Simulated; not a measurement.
# Pt(111) + 1 ML F (top) / vacuum / Pt(111): current against voltage

Wanted: I(V), the biased transmission and the potential profile of Pt(111) + 1 ML F (top) / vacuum / Pt(111).

Calculated with an electronic-structure code; plane-wave DFT, PBE, PAW files; relaxation of a short slab with its outermost layers held, in the first sound run; inputs show where later runs differ.

## Step 1: The structure

The cell holds 9 atoms: 8 Pt and 1 F. Its edges and angles: a = 2.773 Å, b = 2.773 Å, c = 35.692 Å, α = 90.0°, β = 90.0°, γ = 120.0°. It derives from Pt. Vacuum lies along c.

## Step 2: Relaxation of a short slab

The distances at the junction aren't known in advance. A short slab of four layers a side finds them cheaply; its lowest layers are held, and so are the top ones, which fixes the distance between the electrodes.

File input.yaml:

```yaml
crystal:
  lattice:
    - [2.7731313745, 0.0, 0.0]
    - [-1.3865656872, 2.4016022183, 0.0]
    - [0.0, 0.0, 35.6920794015]
  atoms:
    - { symbol: Pt, position: [0.0, 0.0, 0.1681045235] }
    - { symbol: Pt, position: [0.3333333333, 0.6666666667, 0.2315430321] }
    - { symbol: Pt, position: [0.6666666667, 0.3333333333, 0.2949815407] }
    - { symbol: Pt, position: [0.0, 0.0, 0.3584200493] }
    - { symbol: F, position: [0.0, 0.0, 0.4174405861] }
    - { symbol: Pt, position: [0.0, 0.0, 0.557527689] }
    - { symbol: Pt, position: [0.3333333333, 0.6666666667, 0.6209661976] }
    - { symbol: Pt, position: [0.6666666667, 0.3333333333, 0.6844047062] }
    - { symbol: Pt, position: [0.0, 0.0, 0.7478432148] }
kpoints:
  mp_grid: { grid: [10, 10, 1] }
hamiltonian:
  xc: pbe
scf:
  occupations: { method: fermi_dirac, width: 0.1 }
relax:
  f_tol: 0.03
  max_steps: 80
  constraints: [{ sites: [0, 1, 8, 7] }]
output:
  write_potential: true
  write_density: true
  volumetric_format: npy
```

Run with:

```
$ dft run input.yaml --threads 4 --pin off --max-ram 15360MiB --backend cpu --events-out ev --progress --plain --runs-dir out
```

Numbers of over 12 decimals in the logs are rounded to 6 here.

The program printed:

```text
Engine: dft, aarch64-unknown-linux-gnu
Pseudopotentials: kind: paw
Pseudopotential: Pt, paw, valence charge 18, recommended cutoff 420 eV (normal), Pt.paw
Pseudopotential: F, paw, valence charge 7, recommended cutoff 420 eV (normal), F.paw
Functional definition: PBE
  parameter kappa = 0.804
  parameter beta = 0.066725
  exchange = pbe_x(kappa = kappa, mu = beta*pi^2/3)
  correlation = pbe_c(beta = beta)
Crystal: 9 atoms, lattice volume = 237.708 Å³
Basis set: ecut = 420 eV, 4667 PW (Γ), exchange–correlation on 40×40×480 points (8 copies of the dense FFT grid, shifted against one another)
Bands: 91, of which v1, the nominal top of the filled ones, is band 76 counted from 1 (75 counted from 0)
Symmetry: 6 space group operations
Space group: P3m1 (ITA 156), of the structure as read, at distance tolerance 6.2e-5 Å
k-points: 14 of 100 (time reversal used)
Non-local potential: Pt, projectors of the file, l = 0: 3, l = 1: 2, l = 2: 2, l = 3: 1
Non-local potential: F, projectors of the file, l = 0: 2, l = 1: 2, l = 2: 1
PAW form: soft (Blöchl's): semilocal exchange-correlation on the pseudo side does not see the compensation charge
PAW one-centre angular grid: Pt, 590 points (default); XC on 64 Gauss nodes
PAW one-centre angular grid: F, 110 points (default); XC on 64 Gauss nodes
Initial density: superposition of atomic densities (neutral atoms: chi_scale 0, normalization atom), corrected by the library's trained network
Initial wavefunctions: pseudopotential atomic-orbital guess
Functional: x = pbe(κ = 0.804, μ = 0.219515), c = pbe(β = 0.066725)
SCF iter   1: F=—  HF=-101000.997770 eV  |F-HF|=—  |Δ(HF+E_count)|=         —  Δρ=1.13e-1  dr2=2.05e3  ethr=1.77e-3  ⟨swp⟩=7.6  Hψ=5489  notcnv=0  defer=16
preconditioner: auto → LDOS  [metal: Δε(μ)=0.030 eV  Ē_g=8.609 eV  σ=0.100 eV  W_gap=0.07  n_scr=28 (ndim 8)  ℏωp=22.5 eV  f_vac=0.398  D(μ)=7.22/eV (n_scr^D=26)  β→1.0]
SCF iter   2: F=—  HF=-101003.366777 eV  |F-HF|=—  |Δ(HF+E_count)|=    2.37e0  Δρ=2.01e-1  dr2=1.67e3  ethr=1.77e-3  ⟨swp⟩=3.1  Hψ=2836  notcnv=0  defer=37
SCF iter   3: F=—  HF=-100994.230033 eV  |F-HF|=—  |Δ(HF+E_count)|=    9.14e0  Δρ=1.25e-1  dr2=8.23e2  ethr=1.77e-3  ⟨swp⟩=2.6  Hψ=2377  notcnv=0  defer=38
SCF iter   4: F=—  HF=-100991.076786 eV  |F-HF|=—  |Δ(HF+E_count)|=    3.15e0  Δρ=7.71e-2  dr2=5.99e2  ethr=1.77e-3  ⟨swp⟩=2.9  Hψ=2594  notcnv=0  defer=40
SCF iter   5: F=—  HF=-100989.967976 eV  |F-HF|=—  |Δ(HF+E_count)|=    1.11e0  Δρ=5.66e-2  dr2=3.16e2  ethr=1.77e-3  ⟨swp⟩=2.0  Hψ=1302  notcnv=0  defer=40
SCF iter   6: F=—  HF=-100988.914123 eV  |F-HF|=—  |Δ(HF+E_count)|=    1.05e0  Δρ=1.63e-2  dr2=9.40e0  ethr=1.77e-3  ⟨swp⟩=2.3  Hψ=1541  notcnv=0  defer=54
SCF iter   7: F=—  HF=-100988.886343 eV  |F-HF|=—  |Δ(HF+E_count)|=   2.78e-2  Δρ=1.37e-2  dr2=1.02e1  ethr=1.77e-3  ⟨swp⟩=1.4  Hψ=1279  notcnv=0  defer=54
SCF iter   8: F=—  HF=-100988.866937 eV  |F-HF|=—  |Δ(HF+E_count)|=   1.94e-2  Δρ=9.91e-3  dr2=5.81e0  ethr=1.77e-3  ⟨swp⟩=1.6  Hψ=1271  notcnv=0  defer=54
SCF iter   9: F=—  HF=-100988.853028 eV  |F-HF|=—  |Δ(HF+E_count)|=   1.39e-2  Δρ=8.11e-3  dr2=5.35e0  ethr=1.77e-3  ⟨swp⟩=1.7  Hψ=1515  notcnv=0  defer=54
SCF iter  10: F=—  HF=-100988.835985 eV  |F-HF|=—  |Δ(HF+E_count)|=   1.70e-2  Δρ=3.80e-3  dr2=5.14e-1  ethr=1.77e-3  ⟨swp⟩=1.8  Hψ=1383  notcnv=0  defer=54
SCF iter  11: F=—  HF=-100988.825232 eV  |F-HF|=—  |Δ(HF+E_count)|=   1.08e-2  Δρ=1.59e-3  dr2=1.66e-2  ethr=3.41e-4  ⟨swp⟩=2.0  Hψ=1702  notcnv=0  defer=58
SCF iter  12: F=—  HF=-100988.824559 eV  |F-HF|=—  |Δ(HF+E_count)|=   6.74e-4  Δρ=6.28e-4  dr2=4.35e-3  ethr=1.10e-5  ⟨swp⟩=2.0  Hψ=1740  notcnv=0  defer=58
SCF iter  13: F=—  HF=-100988.824262 eV  |F-HF|=—  |Δ(HF+E_count)|=   2.96e-4  Δρ=2.83e-4  dr2=1.03e-3  ethr=2.88e-6  ⟨swp⟩=1.9  Hψ=1470  notcnv=0  defer=58
SCF iter  14: F=—  HF=-100988.824258 eV  |F-HF|=—  |Δ(HF+E_count)|=   4.27e-6  Δρ=1.17e-4  dr2=1.58e-4  ethr=6.85e-7  ⟨swp⟩=1.4  Hψ=1308  notcnv=0  defer=58
SCF iter  15: F=—  HF=-100988.824256 eV  |F-HF|=—  |Δ(HF+E_count)|=   1.66e-6  Δρ=4.16e-5  dr2=3.11e-5  ethr=1.05e-7  ⟨swp⟩=1.9  Hψ=1480  notcnv=0  defer=58
SCF iter  16: F=-100988.824253 eV  HF=-100988.824257 eV  |F-HF|=3.88e-6  |Δ(HF+E_count)|=   1.38e-7  Δρ=1.39e-5  dr2=4.14e-6  ethr=1.49e-8  ⟨swp⟩=12.2  Hψ=10951  notcnv=0
SCF 1 converged in 16 iterations: F = -100988.824253 eV  dr2 = 4.14e-6
  greatest PAW one-centre occupation: 1.000 electrons in one spin orbital (limit 2), on the Pt atom at site 2 (counted from 0), in its partial waves of l = 0
relax step   1: F+E_penalty+E_count = -100988.82425266 eV  Δ(F+E_penalty+E_count) = +0.000e0 eV  max|allowed force component| = 2.488e0 eV/Å  Δτ_max = 0.0000 Å  (16 SCF iters, dr2 threshold 2.25e-5 eV, accepted)
Initial density: handed on by an earlier stage of this run
Initial wavefunctions: those handed on with the density
SCF iter   1: F=—  HF=-100989.229611 eV  |F-HF|=—  |Δ(HF+E_count)|=         —  Δρ=1.90e-2  dr2=8.78e0  ethr=3.10e-3  ⟨swp⟩=5.1  Hψ=3227  notcnv=0  defer=45
preconditioner: auto → LDOS  [metal: Δε(μ)=0.008 eV  Ē_g=8.152 eV  σ=0.100 eV  W_gap=0.02  n_scr=28 (ndim 8)  ℏωp=22.5 eV  f_vac=0.394  D(μ)=14.42/eV (n_scr^D=174)  β→1.0]
SCF iter   2: F=—  HF=-100989.141985 eV  |F-HF|=—  |Δ(HF+E_count)|=   8.76e-2  Δρ=7.67e-3  dr2=3.89e-1  ethr=3.10e-3  ⟨swp⟩=2.0  Hψ=1609  notcnv=0  defer=56
SCF iter   3: F=—  HF=-100989.120366 eV  |F-HF|=—  |Δ(HF+E_count)|=   2.16e-2  Δρ=2.80e-3  dr2=7.61e-2  ethr=2.58e-4  ⟨swp⟩=2.1  Hψ=2040  notcnv=0  defer=59
SCF iter   4: F=—  HF=-100989.113826 eV  |F-HF|=—  |Δ(HF+E_count)|=   6.54e-3  Δρ=1.50e-3  dr2=2.15e-2  ethr=5.04e-5  ⟨swp⟩=2.1  Hψ=1978  notcnv=0  defer=57
SCF iter   5: F=—  HF=-100989.113337 eV  |F-HF|=—  |Δ(HF+E_count)|=   4.90e-4  Δρ=9.88e-4  dr2=7.04e-3  ethr=1.42e-5  ⟨swp⟩=2.0  Hψ=1662  notcnv=0  defer=57
SCF iter   6: F=—  HF=-100989.113144 eV  |F-HF|=—  |Δ(HF+E_count)|=   1.92e-4  Δρ=4.65e-4  dr2=1.32e-3  ethr=4.66e-6  ⟨swp⟩=2.0  Hψ=1577  notcnv=0  defer=57
SCF iter   7: F=—  HF=-100989.113045 eV  |F-HF|=—  |Δ(HF+E_count)|=   9.92e-5  Δρ=2.07e-4  dr2=2.38e-4  ethr=8.73e-7  ⟨swp⟩=2.1  Hψ=1723  notcnv=0  defer=57
SCF iter   8: F=-100989.112999 eV  HF=-100989.113039 eV  |F-HF|=4.02e-5  |Δ(HF+E_count)|=   5.98e-6  Δρ=8.07e-5  dr2=4.50e-5  ethr=6.62e-8  ⟨swp⟩=11.9  Hψ=12307  notcnv=0
SCF 2 converged in 8 iterations: F = -100989.112999 eV  dr2 = 4.50e-5
  greatest PAW one-centre occupation: 1.000 electrons in one spin orbital (limit 2), on the Pt atom at site 3 (counted from 0), in its partial waves of l = 0
relax step   2: F+E_penalty+E_count = -100989.11299902 eV  Δ(F+E_penalty+E_count) = -2.887e-1 eV  max|allowed force component| = 2.921e-1 eV/Å  Δτ_max = 0.1949 Å  (8 SCF iters, dr2 threshold 1.00e-4 eV, accepted)
iter 1 solved again at ethr=4.15e-4 eV; its pass at ethr=3.10e-3 eV (dr2=6.27e-1 eV) is discarded
SCF iter   1: F=—  HF=-100989.138012 eV  |F-HF|=—  |Δ(HF+E_count)|=         —  Δρ=9.69e-3  dr2=5.87e-1  ethr=4.15e-4  ⟨swp⟩=1.3  Hψ=3907  notcnv=0  defer=56
preconditioner: auto → LDOS  [metal: Δε(μ)=0.000 eV  Ē_g=8.157 eV  σ=0.100 eV  W_gap=0.00  n_scr=28 (ndim 8)  ℏωp=22.5 eV  f_vac=0.398  D(μ)=14.80/eV (n_scr^D=176)  β→1.0]
SCF iter   2: F=—  HF=-100989.132193 eV  |F-HF|=—  |Δ(HF+E_count)|=   5.82e-3  Δρ=3.22e-3  dr2=7.47e-2  ethr=3.89e-4  ⟨swp⟩=2.0  Hψ=1792  notcnv=0  defer=56
SCF iter   3: F=—  HF=-100989.125814 eV  |F-HF|=—  |Δ(HF+E_count)|=   6.38e-3  Δρ=1.56e-3  dr2=2.02e-2  ethr=4.95e-5  ⟨swp⟩=2.4  Hψ=2058  notcnv=0  defer=56
SCF iter   4: F=—  HF=-100989.123299 eV  |F-HF|=—  |Δ(HF+E_count)|=   2.52e-3  Δρ=5.05e-4  dr2=1.34e-3  ethr=1.34e-5  ⟨swp⟩=2.2  Hψ=1871  notcnv=0  defer=56
SCF iter   5: F=—  HF=-100989.123521 eV  |F-HF|=—  |Δ(HF+E_count)|=   2.23e-4  Δρ=2.21e-4  dr2=6.02e-4  ethr=8.88e-7  ⟨swp⟩=2.2  Hψ=1904  notcnv=0  defer=60
SCF iter   6: F=—  HF=-100989.123505 eV  |F-HF|=—  |Δ(HF+E_count)|=   1.63e-5  Δρ=1.44e-4  dr2=2.04e-4  ethr=3.99e-7  ⟨swp⟩=2.0  Hψ=1626  notcnv=0  defer=60
SCF iter   7: F=—  HF=-100989.123497 eV  |F-HF|=—  |Δ(HF+E_count)|=   7.90e-6  Δρ=7.49e-5  dr2=4.25e-5  ethr=1.35e-7  ⟨swp⟩=1.6  Hψ=1355  notcnv=0  defer=60
SCF iter   8: F=—  HF=-100989.123495 eV  |F-HF|=—  |Δ(HF+E_count)|=   1.47e-6  Δρ=3.34e-5  dr2=5.71e-6  ethr=2.81e-8  ⟨swp⟩=1.8  Hψ=1463  notcnv=0  defer=60
SCF iter   9: F=-100989.123494 eV  HF=-100989.123495 eV  |F-HF|=9.44e-7  |Δ(HF+E_count)|=   6.92e-8  Δρ=1.03e-5  dr2=1.12e-6  ethr=3.53e-9  ⟨swp⟩=11.8  Hψ=10575  notcnv=0
SCF 3 converged in 9 iterations: F = -100989.123494 eV  dr2 = 1.12e-6
relax step   3: F+E_penalty+E_count = -100989.12349448 eV  Δ(F+E_penalty+E_count) = -1.050e-2 eV  max|allowed force component| = 1.680e-1 eV/Å  Δτ_max = 0.0866 Å  (9 SCF iters, dr2 threshold 5.33e-6 eV, accepted)
[...]
relax step   4: F+E_penalty+E_count = -100989.12572532 eV  Δ(F+E_penalty+E_count) = -2.231e-3 eV  max|allowed force component| = 3.098e-3 eV/Å  Δτ_max = 0.0197 Å  (7 SCF iters, dr2 threshold 1.76e-6 eV, accepted)
iter 1 solved again at ethr=1.05e-9 eV; its pass at ethr=3.10e-3 eV (dr2=1.58e-6 eV) is discarded
SCF iter   1: F=—  HF=-100989.125612 eV  |F-HF|=—  |Δ(HF+E_count)|=         —  Δρ=1.39e-5  dr2=1.59e-6  ethr=1.05e-9  ⟨swp⟩=2.0  Hψ=3555  notcnv=0  defer=58
preconditioner: auto → LDOS  [metal: Δε(μ)=0.005 eV  Ē_g=8.148 eV  σ=0.100 eV  W_gap=0.01  n_scr=28 (ndim 8)  ℏωp=22.5 eV  f_vac=0.398  D(μ)=14.84/eV (n_scr^D=176)  β→1.0]
SCF iter   2: F=—  HF=-100989.125727 eV  |F-HF|=—  |Δ(HF+E_count)|=   1.15e-4  Δρ=1.09e-5  dr2=6.00e-7  ethr=1.05e-9  ⟨swp⟩=3.0  Hψ=2628  notcnv=0  defer=58
SCF iter   3: F=—  HF=-100989.125727 eV  |F-HF|=—  |Δ(HF+E_count)|=   2.45e-8  Δρ=6.33e-6  dr2=2.75e-7  ethr=3.97e-10  ⟨swp⟩=2.0  Hψ=1838  notcnv=0  defer=58
SCF iter   4: F=-100989.125727 eV  HF=-100989.125727 eV  |F-HF|=5.56e-8  |Δ(HF+E_count)|=   1.37e-8  Δρ=3.60e-6  dr2=8.87e-8  ethr=6.62e-11  ⟨swp⟩=8.7  Hψ=9504  notcnv=0
SCF 5 converged in 4 iterations: F = -100989.125727 eV  dr2 = 8.87e-8
relax step   5: F+E_penalty+E_count = -100989.12572653 eV  Δ(F+E_penalty+E_count) = -1.212e-6 eV  max|allowed force component| = 2.999e-3 eV/Å  Δτ_max = 0.0000 Å  (4 SCF iters, accepted)
NSCF: frozen V_eff on 14 k-points
the band table was solved once a step of the walk had ended and its energy, with any forces and stress, was formed, with the checks that follow a solve (6457 applications of the Hamiltonian). They found nothing against the state; the energy, forces and stress were not computed again (output.eigenvalues in the input reference)
WARN: The input density's exchange-correlation potential varies sharply where the density is thin. Do not read a vacuum level from v_tot or v_xc, or from such a field of the output density. On a cell that repeats whose density bears no net charge and no dipole along the vacuum's axis use v_es (v_loc + v_h of the components); under efield.dipole_correction with no amplitude use v_es + v_field, which holds any external [...]
SCF converged after 4 iterations
Free energy (F): -100989.125727 eV
Harris-Foulkes:  -100989.125727 eV  (|F-HF|=5.56e-8)
Internal energy: -100988.652403 eV  (E = F + TS)
E sigma→0 (E₀):  -100988.889065 eV
Entropy (-TS):   -0.473324 eV (-52.592 meV/atom)
Fermi energy:    9.178237 eV
--- Per-component energies (eV) ---
  E_band       = -3033.032527
  E_kinetic    = 5297.612325
  E_local      = -200328.723105  (includes V_loc(G=0)·N_el)
  E_nonlocal   = 1673.319110
  E_hartree    = 97607.500237
  E_xc         = -2168.556379
  E_vxc        = -2517.388934  (∫ρ·V_xc dr)
  E_paw        = -75831.612136  (= ΣΔE_a)
  E_vpaw       = -2372.884019  (= ΣTr[D̂ρ^β])
  E_aug_tail   = 0.003554  (compensation charges beyond the density's cutoff)
  E_ewald      = 72761.803993
  E_smearing   = -0.473324  (= −TS)
  E_closure    = 0.000000  (closes the sum)
  Σ components = -100989.125727   (vs F -100989.125727, Δ=0.00e0)
--- Forces (eV/Å), atoms counted from 1 ---
  atom   1  Pt    -0.00000000     0.00000000    -0.62335511
  atom   2  Pt     0.00000000    -0.00000000     0.64708977
  atom   3  Pt     0.00000000     0.00000000     0.00007953
  atom   4  Pt     0.00000000    -0.00000000    -0.00019328
  atom   5  F      0.00000000     0.00000000     0.00067573
  atom   6  Pt     0.00000000     0.00000000    -0.00052284
  atom   7  Pt     0.00000000     0.00000000    -0.00299897
  atom   8  Pt    -0.00000000     0.00000000    -0.52442300
  atom   9  Pt     0.00000000    -0.00000000     0.50348823
  max |Σ_I F_I| component: 1.60e-4 eV/Å
--- Band table (eV; the first three rows and the last of 14) ---
  k-point 0: bands = [... 72 lower, 8.0479, 8.0479, 8.7152, 8.7152, 8.8268, 8.8268, 8.8386, 9.1376, ... 11 higher]
  k-point 1: bands = [... 72 lower, 8.0086, 8.0423, 8.0518, 8.4097, 8.5737, 8.7066, 8.8205, 9.1521, ... 11 higher]
  k-point 2: bands = [... 72 lower, 7.8247, 7.9913, 8.0416, 8.5047, 8.6723, 8.7913, 9.1174, 9.1798, ... 11 higher]
  k-point 13: bands = [... 72 lower, 8.9502, 9.1150, 9.1549, 9.9191, 12.9427, 13.0185, 14.0093, 14.0437, ... 11 higher]
--- Relaxed structure (5 steps of the walk, 5 accepted, 0 SCFs on fresh bases) ---
  F+E_penalty+E_count = -100989.12572653 eV   max|allowed force component| = 2.999e-3 eV/Å
  atoms:
    - { symbol: Pt, position: [0.0, 0.0, 0.1681045235] }
    - { symbol: Pt, position: [0.333333, 0.666667, 0.231543] }
    - { symbol: Pt, position: [0.666667, 0.333333, 0.296607] }
    - { symbol: Pt, position: [1.1672447257289686e-18, -1.1672447257289676e-18, 0.360871] }
    - { symbol: F, position: [-1.3267713609690452e-18, 1.326771360969046e-18, 0.414655] }
    - { symbol: Pt, position: [-1.7086449176043855e-18, 1.7086449176043862e-18, 0.553940] }
    - { symbol: Pt, position: [0.333333, 0.666667, 0.619629] }
    - { symbol: Pt, position: [0.666667, 0.333333, 0.6844047062] }
    - { symbol: Pt, position: [0.0, 0.0, 0.7478432148] }
```

Elapsed: 43 s, on 4 threads of Arm Neoverse V1, shared host; peak memory 0.83 GiB; 2.8 min of CPU time.

This run has no spin polarisation although its electron count is odd.

Relaxation path:

```
step  energy less that of the first step (eV)  largest force component (eV/Å)
   1                                   0.0000                          2.4882
   2                                  -0.2887                          0.2921
   3                                  -0.2992                          0.1680
   4                                  -0.3015                          0.0031
   5                                  -0.3015                          0.0030
```

The run keeps the 6 symmetry operations that it works with, so distortions that break them were not tested.

The atoms that moved most (Å):

```
atom     dx     dy      dz  length
 Pt6  0.000  0.000  -0.128   0.128
  F5  0.000  0.000  -0.099   0.099
 Pt4  0.000  0.000   0.087   0.087
 Pt3  0.000  0.000   0.058   0.058
 Pt7  0.000  0.000  -0.048   0.048
```

This step gave:

* free energy: -100989.1257 eV
* energy at zero smearing: -100988.8891 eV
* Fermi energy: 9.178 eV

The largest force component on a free atom ends at 0.0030 eV/Å, under the tolerance of 0.03, after 5 steps.

(Part 1 of 2 ends here.)

[Logs are printed without paths, hosts, clocks, repeated set-up lines and the standing remarks that a program may print on its own settings, such as how far it seeks lower states.]

[Hosts, paths, dates, database ids (printed as entryN), source tags and the programs' standing remarks are cut or masked in the printed files.]
